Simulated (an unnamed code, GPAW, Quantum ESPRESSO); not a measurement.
# Simulated XPS, UPS and emission spectra of Se, part 2 of 7

Wanted: projected DOS of Se, weighted into photoemission and X-ray emission spectra, at several levels of theory.

unnamed code, Quantum ESPRESSO 7.5 and GPAW 26.7.0; DFT, PBE, plane-wave PAW, default files, scalar-relativistic (the session's first sound run).

So far. Step 2 (The base run): At this level the gap is 1.02 eV on the path.

### Step 3. With spin–orbit coupling

This step: DFT, PBE, plane-wave PAW, default files, with spin-orbit coupling (unnamed code).

Spin–orbit coupling splits and shifts levels of heavy atoms, so the bands are solved again with spinors.

input.yaml

```yaml
crystal:
  lattice:
    - [4.3662, 0.0, 0.0]
    - [-2.1831, 3.781240118, 0.0]
    - [0.0, 0.0, 4.9536]
  atoms:
    - { symbol: Se, position: [0.7746, 0.7746, 0.0] }
    - { symbol: Se, position: [0.0, 0.2254, 0.6666666667] }
    - { symbol: Se, position: [0.2254, 0.0, 0.3333333333] }
kpoints:
  mp_grid: { grid: [6, 6, 6] }
  band_path:
    path:
      - [[0.0, 0.0, 0.0], [0.5, 0.0, 0.0], [0.333333, 0.333333, 0.0], [0.0, 0.0, 0.0], [0.0, 0.0, 0.5], [0.5, 0.0, 0.5], [0.333333, 0.333333, 0.5], [0.0, 0.0, 0.5]]
      - [[0.5, 0.0, 0.5], [0.5, 0.0, 0.0]]
      - [[0.333333, 0.333333, 0.5], [0.333333, 0.333333, 0.0]]
    npoints: 10
scf:
  occupations: { method: fermi_dirac, width: 0.02 }
  n_extra_bands: 20
hamiltonian:
  xc: pbe
  pseudopotentials: { kind: paw_fr }
output:
  forces: true
  stress: true
  dos:
    projected: true
    de: 0.05
    e_range: [-30, 12]
    nscf_kmesh: { grid: [12, 12, 10] }
    method: { smearing: { sigma: 0.08, scheme: gaussian } }
  fatbands: true
magnetization:
  noncollinear: true
  spin_orbit: true
```

Launch:

```sh
dft run input.yaml --threads 2 --pin off --max-ram 6144MiB --backend cpu --events-out ev --progress --plain --runs-dir out
```

Numbers of over 12 decimals in the logs are rounded to 6 here.

What it wrote:

```text
[...]
non-collinear run that drives no moment, with spin-orbit: no starting moment large enough to seed its density (crystal.atoms[].spin), no starting occupations that ask for one, no magnetisation constraint and no magnetic field, so the semilocal B_xc is pinned to zero
Crystal: 3 atoms, lattice volume = 81.782 Å³
Basis set: ecut = 420 eV, 1583 PW (Γ), exchange–correlation on 60×60×72 points (8 copies of the dense FFT grid, shifted against one another)
Bands: 68, of which v1, the nominal top of the filled ones, is band 48 counted from 1 (47 counted from 0)
Symmetry: 6 space group operations + 6 with time reversal
[...]
k-points: 34 of 216 (time reversal used)
Projection manifold: j_resolved (fully-relativistic pseudo-atomic orbitals)
[...]
SCF iter   1: F=—  HF=-16407.763340 eV  |F-HF|=—  |Δ(HF+E_count)|=         —  Δρ=2.74e-2  dr2=3.87e-1  dr2_m=0.00e0 (ungated)  ethr=3.10e-3  |M|=0.00e0 ∫|m|=0.00e0 μB  |m|>n=0.0e0 m-floor=0.0e0 τ_xc=0.0e0  β_m=0.30  ⟨swp⟩=8.6  Hψ=14625  notcnv=0  defer=148
[...]
spin=Noncollinear: Resta preconditioning applied to the charge; magnetization (m_x, m_y, m_z) channels mix plain (no charge-response kernel on spin).
SCF iter   2: F=—  HF=-16407.725820 eV  |F-HF|=—  |Δ(HF+E_count)|=   3.75e-2  Δρ=1.96e-2  dr2=1.97e-1  dr2_m=0.00e0 (ungated)  ethr=8.06e-4  |M|=0.00e0 ∫|m|=0.00e0 μB  |m|>n=0.0e0 m-floor=0.0e0 τ_xc=0.0e0  β_m=0.65  ⟨swp⟩=2.0  Hψ=2852  notcnv=0  defer=327
[...]
SCF iter   7: F=-16407.699840 eV  HF=-16407.699840 eV  |F-HF|=7.22e-8  |Δ(HF+E_count)|=   5.61e-6  Δρ=9.79e-6  dr2=7.69e-8  dr2_m=0.00e0 (ungated)  ethr=2.08e-10  |M|=0.00e0 ∫|m|=0.00e0 μB  |m|>n=0.0e0 m-floor=0.0e0 τ_xc=0.0e0  ⟨swp⟩=9.6  Hψ=12501  notcnv=0
SCF 1 converged in 7 iterations: F = -16407.699840 eV  dr2 = 7.69e-8
[...]
NSCF: frozen V_eff on 93 k-points
[...]
SCF converged after 7 iterations
Magnetization: |M| = 0.0000 μB,  M = (+0.0000, +0.0000, +0.0000) μB
Absolute magnetization: 0.0000 μB (∫|m|)
  site 0: m = (+0.0000, +0.0000, +0.0000) μB, |m| = 0.0000 μB  (R = 0.98 Å)
  site 1: m = (+0.0000, +0.0000, +0.0000) μB, |m| = 0.0000 μB  (R = 0.98 Å)
  site 2: m = (+0.0000, +0.0000, +0.0000) μB, |m| = 0.0000 μB  (R = 0.98 Å)
Free energy (F): -16407.699840 eV
[...]
Internal energy: -16407.699840 eV  (E = F + TS)
E sigma→0 (E₀):  -16407.699840 eV
Fermi energy:    7.419314 eV
[...]
--- Forces (eV/Å), atoms counted from 1 ---
  atom   1  Se    -0.20671005    -0.35803230    -0.00000000
  atom   2  Se    -0.20671005     0.35803230    -0.00000000
  atom   3  Se     0.41342009    -0.00000000     0.00000000
  max |Σ_I F_I| component: 5.55e-17 eV/Å
--- Stress (GPa, compression-positive) ---
        2.253388       0.000000      -0.000000
       -0.000000       2.253388      -0.000000
       -0.000000       0.000000       4.053136
  P = ⅓ Tr σ = 2.8533 GPa (28.533 kbar)
--- Band table (eV; the first three rows and the last of 34) ---
  k-point 0: bands = [... 44 lower, 4.8515, 4.8515, 6.4687, 6.4687, 8.7014, 8.7014, 8.8338, 8.8338, ... 16 higher]
  k-point 1: bands = [... 44 lower, 5.0634, 5.1407, 6.2645, 6.2675, 8.4739, 8.5253, 8.5744, 8.6482, ... 16 higher]
  k-point 2: bands = [... 44 lower, 5.4963, 5.5648, 5.7822, 5.8087, 8.1110, 8.1941, 8.2508, 8.3354, ... 16 higher]
  k-point 33: bands = [... 44 lower, 6.5833, 6.5833, 6.7648, 6.7914, 7.9197, 7.9197, 9.5342, 9.5611, ... 16 higher]
```

The job ended after 3.3 min (2 threads of Arm Neoverse V1, shared host; peak memory 1 GiB).

This step gave:

| Item | Value |
| --- | --- |
| free energy | -16407.6998 eV |
| Fermi energy | 7.419 eV |
| pressure | 2.853 GPa |
| gap on the k-mesh | 1.009 eV |
| gap on the path | 1.008 eV |
| least direct gap on the path | 1.128 eV |
| valence top on path | 0.0013 eV |

The electronic bands at the labelled points (eV, zero at the valence-band maximum; v1 is the highest filled band, c1 the lowest empty one):

```tsv
point	v4	v3	v2	v1	c1	c2	c3	c4
Γ	-2.06	-2.06	-0.44	-0.44	1.79	1.79	1.92	1.92
halfway	-1.73	-1.64	-0.84	-0.80	1.85	1.87	1.98	1.99
M	-1.81	-1.81	-1.02	-1.02	1.91	1.91	2.31	2.31
halfway	-2.16	-2.12	-1.38	-1.38	2.31	2.32	2.84	2.85
K	-2.72	-2.72	-1.65	-1.65	2.98	3.02	3.08	3.08
halfway	-1.73	-1.72	-1.05	-1.03	2.07	2.09	2.22	2.24
Γ	-2.06	-2.06	-0.44	-0.44	1.79	1.79	1.92	1.92
halfway	-1.64	-1.56	-0.87	-0.86	1.36	1.46	1.47	1.56
A	-1.53	-1.53	-1.15	-1.15	1.15	1.15	1.17	1.17
halfway	-1.35	-1.29	-1.02	-0.96	1.52	1.65	1.91	2.02
L	-1.40	-1.40	0.00	0.00	1.62	1.62	2.68	2.68
halfway	-1.13	-1.12	-0.02	-0.01	1.38	1.40	2.63	2.64
H	-0.33	-0.33	-0.15	-0.12	1.01	1.01	2.62	2.65
halfway	-1.17	-1.14	-1.10	-1.07	1.44	1.49	2.23	2.25
A	-1.53	-1.53	-1.15	-1.15	1.15	1.15	1.17	1.17
jump to L	-1.40	-1.40	0.00	0.00	1.62	1.62	2.68	2.68
halfway	-1.85	-1.77	-0.89	-0.69	1.82	1.84	2.51	2.64
M	-1.81	-1.81	-1.02	-1.02	1.91	1.91	2.31	2.31
jump to H	-0.33	-0.33	-0.15	-0.12	1.01	1.01	2.62	2.65
halfway	-1.48	-1.38	-0.70	-0.51	2.17	2.27	3.08	3.15
K	-2.72	-2.72	-1.65	-1.65	2.98	3.02	3.08	3.08
```

Of the projections kept (Se s, Se p, not projected), the largest for each band there; the rest of the weight can lie on other orbitals:

```tsv
point	v4	v3	v2	v1	c1	c2	c3	c4
Γ	Se p 0.98	Se p 0.98	Se p 1.00	Se p 1.00	Se p 0.91	Se p 0.91	Se p 0.91	Se p 0.91
M	Se p 0.92	Se p 0.92	Se p 0.98	Se p 0.98	Se p 0.85	Se p 0.85	Se p 0.92	Se p 0.92
K	Se p 0.88	Se p 0.88	Se p 0.99	Se p 0.99	Se p 0.88	Se p 0.88	Se p 0.88	Se p 0.88
Γ	Se p 0.98	Se p 0.98	Se p 1.00	Se p 1.00	Se p 0.91	Se p 0.91	Se p 0.91	Se p 0.91
A	Se p 0.98	Se p 0.98	Se p 1.00	Se p 1.00	Se p 0.87	Se p 0.87	Se p 0.89	Se p 0.89
L	Se p 0.98	Se p 0.98	Se p 0.92	Se p 0.92	Se p 0.87	Se p 0.87	Se p 0.89	Se p 0.89
```

This run's widths, added to any smearing of the DOS itself: Gaussian 0.2 eV, Lorentzian 0.1 eV plus 0.05 an eV of depth. The intensity by binding energy, zero at the valence-band maximum; values in % of the maximum within 13 eV:

```tsv
binding energy (eV)	21.2 eV	60 eV	1486.7 eV	8047.8 eV
-1	1.28	1.49	1.45	1.54
0	14.4	14.9	14.8	14.0
1	76.3	73.9	74.5	65.4
2	79.8	80.0	80.0	73.2
3	24.8	26.8	26.3	26.1
4	50.0	53.5	52.7	52.0
5	89.1	88.6	88.7	80.3
6	15.9	16.3	16.2	15.2
7	2.42	3.79	3.51	4.61
8	1.10	3.45	2.97	5.12
9	0.690	6.20	5.06	10.3
10	0.871	29.2	23.3	50.8
11	-	54.4	43.4	94.4
12	-	40.3	32.2	69.7
13	-	42.9	34.3	74.4
14	-	47.7	38.0	82.9
15	-	63.7	50.6	111
16	-	26.0	20.6	45.6
17	-	6.36	5.06	11.1
```

Spectra as before, but with a recipe of its own (widths, and in some runs the light), which changes peak heights and what is resolved: Gaussian 0.2 eV, Lorentzian 0.1 eV plus 0.05 times the binding energy, linear light, analyser at 54.7°, Fermi edge at 20 K; some photon energies differ too.

The two runs compared:

```tsv
quantity	this run	base run	difference
gap on the path (eV)	1.0076	1.0236	-0.0160
least direct gap on the path (eV)	1.1283	1.2129	-0.0846
gap on the k-mesh (eV)	1.0090	1.0236	-0.0147
```

One result that differs is the least direct gap on the path, 1.13 eV against 1.21 eV.

### Step 4. With LDA

This step: DFT, LDA, plane-wave PAW, default files, scalar-relativistic (unnamed code).

The run is repeated with LDA on the same cell, to see how much the levels hang on the functional.

Edit input.yaml of step 3 so:

```diff
@@ -19,6 +19,6 @@
   occupations: { method: fermi_dirac, width: 0.02 }
-  n_extra_bands: 20
+  n_extra_bands: 10
 hamiltonian:
-  xc: pbe
-  pseudopotentials: { kind: paw_fr }
+  xc: lda
+  pseudopotentials: { kind: paw }
 output:
@@ -31,6 +31,2 @@
     nscf_kmesh: { grid: [12, 12, 10] }
-    method: { smearing: { sigma: 0.08, scheme: gaussian } }
   fatbands: true
-magnetization:
-  noncollinear: true
-  spin_orbit: true
```

What it wrote:

```text
[...]
Crystal: 3 atoms, lattice volume = 81.782 Å³
Basis set: ecut = 420 eV, 1583 PW (Γ)
Bands: 34, of which v1, the nominal top of the filled ones, is band 24 counted from 1 (23 counted from 0)
Symmetry: 6 space group operations
[...]
k-points: 34 of 216 (time reversal used)
[...]
SCF iter   1: F=—  HF=-16149.628176 eV  |F-HF|=—  |Δ(HF+E_count)|=         —  Δρ=4.90e-3  dr2=8.47e-3  ethr=1.77e-3  ⟨swp⟩=6.1  Hψ=5416  notcnv=0  defer=2
[...]
SCF iter   6: F=-16149.625891 eV  HF=-16149.625891 eV  |F-HF|=2.47e-8  |Δ(HF+E_count)|=   1.70e-7  Δρ=5.20e-6  dr2=2.49e-8  ethr=2.08e-10  ⟨swp⟩=8.0  Hψ=5231  notcnv=0
SCF 1 converged in 6 iterations: F = -16149.625891 eV  dr2 = 2.49e-8
[...]
SCF converged after 6 iterations
Free energy (F): -16149.625891 eV
[...]
Internal energy: -16149.625891 eV  (E = F + TS)
E sigma→0 (E₀):  -16149.625891 eV
Fermi energy:    7.064103 eV
[...]
--- Forces (eV/Å), atoms counted from 1 ---
  atom   1  Se    -0.10624512    -0.18402195    -0.00000000
  atom   2  Se    -0.10624512     0.18402195    -0.00000000
  atom   3  Se     0.21249025    -0.00000000     0.00000000
  max |Σ_I F_I| component: 8.33e-17 eV/Å
--- Stress (GPa, compression-positive) ---
       -1.712115       0.000000      -0.000000
        0.000000      -1.712115      -0.000000
       -0.000000      -0.000000      -0.405533
  P = ⅓ Tr σ = -1.2766 GPa (-12.766 kbar)
--- Band table (eV; the first three rows and the last of 34) ---
  k-point 0: bands = [... 20 lower, 2.8099, 4.5575, 4.5575, 6.2019, 8.3966, 8.3966, 8.6868, 12.4733, ... 6 higher]
  k-point 1: bands = [... 20 lower, 2.9928, 4.5703, 4.8229, 5.9918, 8.1511, 8.2025, 8.4185, 13.1339, ... 6 higher]
  k-point 2: bands = [... 20 lower, 3.1625, 4.7459, 5.2557, 5.5025, 7.7564, 7.9260, 7.9730, 12.9828, ... 6 higher]
  k-point 33: bands = [... 20 lower, 1.6084, 5.6144, 6.3818, 6.3818, 7.5211, 9.2393, 9.2393, 13.0778, ... 6 higher]
```

Run time: 30 s. Hardware: 2 threads; peak memory 0.46 GiB.

This step gave:

| Property | Result |
| --- | --- |
| free energy | -16149.6259 eV |
| Fermi energy | 7.064 eV |
| pressure | -1.277 GPa |
| gap on the k-mesh | 0.9220 eV |
| share of occupied states in no projected shell | 0.0077 of the occupied states in the window |
| gap on the path | 0.922 eV |
| least direct gap on the path | 1.103 eV |
| valence top on path | 0 eV |

The electronic bands at the labelled points (eV, zero at the valence-band maximum; v1 is the highest filled band, c1 the lowest empty one):

```tsv
point	v4	v3	v2	v1	c1	c2	c3	c4
Γ	-3.79	-2.04	-2.04	-0.40	1.80	1.80	2.09	5.87
halfway	-3.62	-2.05	-1.65	-0.79	1.78	1.90	2.73	5.79
M	-3.47	-2.94	-1.79	-1.00	1.83	2.24	4.05	5.11
halfway	-3.24	-2.92	-2.13	-1.37	2.24	2.79	3.83	5.52
K	-2.86	-2.86	-2.72	-1.65	2.99	2.99	3.67	5.71
halfway	-3.46	-2.19	-1.71	-1.02	2.01	2.14	2.80	5.62
Γ	-3.79	-2.04	-2.04	-0.40	1.80	1.80	2.09	5.87
halfway	-3.51	-1.95	-1.56	-0.83	1.33	1.45	1.59	6.61
A	-3.40	-1.56	-1.56	-1.11	1.09	1.09	1.21	6.19
halfway	-3.90	-1.75	-1.29	-1.01	1.54	1.89	2.48	6.29
L	-4.28	-1.96	-1.39	0.00	1.58	2.64	2.90	6.10
halfway	-4.67	-1.21	-1.16	-0.02	1.33	2.60	2.80	6.20
H	-4.99	-0.98	-0.22	-0.22	0.92	2.64	2.64	6.48
halfway	-4.16	-1.35	-1.19	-1.10	1.41	2.19	2.63	6.15
A	-3.40	-1.56	-1.56	-1.11	1.09	1.09	1.21	6.19
jump to L	-4.28	-1.96	-1.39	0.00	1.58	2.64	2.90	6.10
halfway	-3.73	-2.01	-1.85	-0.78	1.76	2.51	3.46	5.90
M	-3.47	-2.94	-1.79	-1.00	1.83	2.24	4.05	5.11
jump to H	-4.99	-0.98	-0.22	-0.22	0.92	2.64	2.64	6.48
halfway	-3.87	-2.45	-1.42	-0.58	2.16	3.08	3.10	6.59
K	-2.86	-2.86	-2.72	-1.65	2.99	2.99	3.67	5.71
```

Of the projections kept (Se s, Se p, not projected), the largest for each band there; the rest of the weight can lie on other orbitals:

```tsv
point	v4	v3	v2	v1	c1	c2	c3	c4
Γ	Se p 0.94	Se p 0.98	Se p 0.98	Se p 1.00	Se p 0.91	Se p 0.91	Se p 0.94	not projected 0.98
M	Se p 0.94	Se p 0.89	Se p 0.92	Se p 0.98	Se p 0.85	Se p 0.92	Se p 0.95	not projected 0.97
K	Se p 0.91	Se p 0.91	Se p 0.88	Se p 0.99	Se p 0.88	Se p 0.88	Se p 0.98	not projected 1.00
Γ	Se p 0.94	Se p 0.98	Se p 0.98	Se p 1.00	Se p 0.91	Se p 0.91	Se p 0.94	not projected 0.98
A	Se p 0.92	Se p 0.97	Se p 0.97	Se p 1.00	Se p 0.87	Se p 0.87	Se p 0.91	not projected 1.00
L	Se p 0.90	Se p 0.96	Se p 0.98	Se p 0.92	Se p 0.88	Se p 0.88	Se p 0.93	not projected 0.90
```

The electronic bands as a text plot (rows in eV, shown from -8.0 to 5.1 only):

```
    4.8 |                                                  +
    4.3 |       +                                          +
    3.7 |     ++ +++++                                   ++     +
    3.2 |    +     +++++                              +++    ++++
    2.6 |   +    +++ +++++           +++++++++++++    ++++  ++ ++
    2.1 |++++++++++   +++++++++      +++         +++      ++ ++
    1.6 |+++++            +++++++  +++++++++    +++++ ++++
    1.0 |                       ++++        ++++   +++      +
    0.5 |
   -0.1 |                               *******       *     *
   -0.6 |*****           *******      **    * ***      ***  ***
   -1.2 |     *****   ***       ***********************   ******
   -1.7 |********* *** ***** **************       **********    *
   -2.3 |*****    **  *********                         **   ***
   -2.8 |     ********                                    **   **
   -3.4 | *** *****   *****   ******                **    **   *
   -3.9 |*** *             *****    ****         ***   ***   **
   -4.5 | ******        ***   ***     ******    **    *     *
   -5.0 |   **************       ****      *****  **** ****** ***
   -5.5 |                            ***    ******     **   ****
   -6.1 |                               ****          *
   -6.6 |
   -7.2 |
   -7.7 |
         Γ      M   K       Γ     A      L   H      A|L   M|H   K
```

This run's widths, added to any smearing of the DOS itself: Gaussian 0.15 eV, Lorentzian 0.05 eV. Table of intensity by binding energy, zero at the valence-band maximum; values in % of the maximum within 13 eV:

```tsv
binding energy (eV)	21.2 eV	100 eV	1486.7 eV	5414.7 eV	5950 eV
-1	0.301	0.318	0.313	0.265	0.251
0	6.04	6.31	6.22	5.25	4.97
1	63.6	61.8	62.4	50.2	47.2
2	70.0	71.1	70.7	58.6	55.3
3	7.22	8.00	7.74	6.77	6.43
4	37.3	41.2	39.9	34.8	33.1
5	96.6	95.9	96.1	78.4	73.9
6	3.95	3.87	3.90	3.15	2.97
7	0.304	0.403	0.371	0.355	0.341
8	0.145	0.310	0.258	0.296	0.290
9	0.0903	0.482	0.357	0.495	0.491
10	0.782	20.5	13.9	22.1	22.1
11	-	62.5	43.0	66.9	66.9
12	-	17.9	12.3	19.1	19.0
13	-	42.1	29.0	45.0	45.0
14	-	49.5	34.1	53.0	53.0
15	-	77.8	53.3	83.5	83.5
16	-	4.70	3.19	5.07	5.07
17	-	0.406	0.282	0.433	0.433
```

Spectra as before, but with a recipe of its own (widths, and in some runs the light), which changes peak heights and what is resolved: Gaussian 0.15 eV, Lorentzian 0.05 eV plus 0 times the binding energy, linear light, analyser at 54.7°, Fermi edge at 300 K; some photon energies differ too.

The two runs compared:

```tsv
quantity	this run	base run	difference
gap on the path (eV)	0.922	1.0236	-0.102
least direct gap on the path (eV)	1.103	1.2129	-0.110
gap on the k-mesh (eV)	0.92201	1.0236	-0.102
```

The two runs differ clearly in the gap on the path: 0.922 eV against 1.02 eV.

At this level the gap is 0.92 eV on the path.

[end of part 2 of 7]

[Logs are printed without paths, hosts, clocks, repeated set-up lines and the standing remarks that a program may print on its own settings, such as how far it seeks lower states.]

[Hosts, paths, dates, database ids (printed as entryN), source tags and the programs' standing remarks are cut or masked in the printed files.]

[Maps of the electrostatic potential energy from the unnamed code leave out the sawtooth potential of an applied field or a dipole correction, so their vacuum need not be flat; work functions include it.]

[Peak lists hold at most the 14 tallest peaks of each spectrum; further lines can be left out.]
